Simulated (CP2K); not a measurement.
Two runs for the Si L₂,₃ edge of tetramethoxysilane. Run A: CP2K XAS_TDP, all-electron GAPW, PBEh(45%), aug-pc-1, TDA, ZORA, spin–orbit coupling. Run B differs in one setting.

First lines with a strength over 0.0003. A:

| atom | energy (eV) | states | strength, one atom |
| --- | --- | --- | --- |
| Si3 (bonded to 4 O) | 103.50 | 3 | 0.0092 |
|  | 104.04 | 3 | 0.0033 |
|  | 104.15 | 4 | 0.0005 |
|  | 104.16 | 2 | 0.0003 |
|  | 104.17 | 2 | 0.0010 |

B:

| atom | energy (eV) | states | strength, one atom |
| --- | --- | --- | --- |
| Si3 (bonded to 4 O) | 106.16 | 3 | 0.0146 |
|  | 106.70 | 2 | 0.0091 |
|  | 106.71 | 1 | 0.0052 |
|  | 106.74 | 3 | 0.0030 |
|  | 106.95 | 2 | 0.0008 |

**Question.** Which was it: the basis, the functional, GW2X switched on?

The functional (functional from PBEh(45%) to PBEh(60%); the lines alone don't name the new value). A functional moves all lines by electronvolts and changes their spacings and strengths. The lowest line over the strength cut lies at 106.16 eV, against 103.50 eV (PBEh(45%), aug-pc-1).

Measured cost of the runs behind these results (CP2K, core-level spectrum, C4H12O4Si, 21 atoms, basis aug-pc-1), all on 2 threads of Arm Neoverse V2, shared host:

| level | wall time |
| --- | --- |
| PBEh(45%), all-electron | 3.1 min |
| PBEh(60%), all-electron | 3.3 min |

[Hosts, paths, dates, database ids (printed as entryN), source tags and the programs' standing remarks are cut or masked in the printed files.]
